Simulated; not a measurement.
Records of electronic-structure calculations.

```cif
data_cszn4as2p
_symmetry_space_group_name_H-M 'P4/mmm'
_symmetry_Int_Tables_number 123
_cell_length_a 4.1922
_cell_length_b 4.1922
_cell_length_c 10.6019
_cell_angle_alpha 90.000
_cell_angle_beta 90.000
_cell_angle_gamma 90.000
_cell_volume 186.32
loop_
_atom_site_label
_atom_site_type_symbol
_atom_site_symmetry_multiplicity
_atom_site_Wyckoff_symbol
_atom_site_fract_x
_atom_site_fract_y
_atom_site_fract_z
_atom_site_occupancy
Cs1 Cs 1 b 0.00000 0.00000 0.50000 1
As1 As 2 h 0.50000 0.50000 0.72345 1
Zn1 Zn 4 i 0.50000 0.00000 0.85408 1
P1 P 1 a 0.00000 0.00000 0.00000 1
_calc_subject 'CsZn4As2P, from a guessed structure to a relaxed one'
_calc_method 'DFT, PBE, plane-wave PAW, files of the set soft_1, scalar-relativistic, no spin, cell and ions relaxed at zero pressure; PAW set soft_1 (and 1 further level or step)'
_calc_program 'unnamed code'
_calc_settings_of_one_run 'cutoff 420 eV, 6×6×3 k-mesh, Fermi-Dirac occupations, smearing width 0.05 eV, PAW set soft 1'
_calc_cost '2 runs, 37 s in all on 4 threads of AMD EPYC 7R32 (Zen 2), shared host (the runs of this entry)'
_calc_notes 'Bands cross the Fermi level, so it is a metal or semimetal at this level. Semilocal functionals can close a small real gap, so this isn’t settled for compounds with anions. Spin-orbit coupling is left out, which can matter for elements this heavy.'
_calc_space_group_relaxed 'P4/mmm'
_calc_conventional_cell 'a = 4.192, b = 4.192, c = 10.602 Å; α = 90.0°, β = 90.0°, γ = 90.0°'
_calc_volume_per_atom '23.29 Å³ (guess 23.48)'
```

[Logs are printed without paths, hosts, clocks, repeated set-up lines and the standing remarks that a program may print on its own settings, such as how far it seeks lower states.]

[Hosts, paths, dates, database ids (printed as entryN), source tags and the programs' standing remarks are cut or masked in the printed files.]
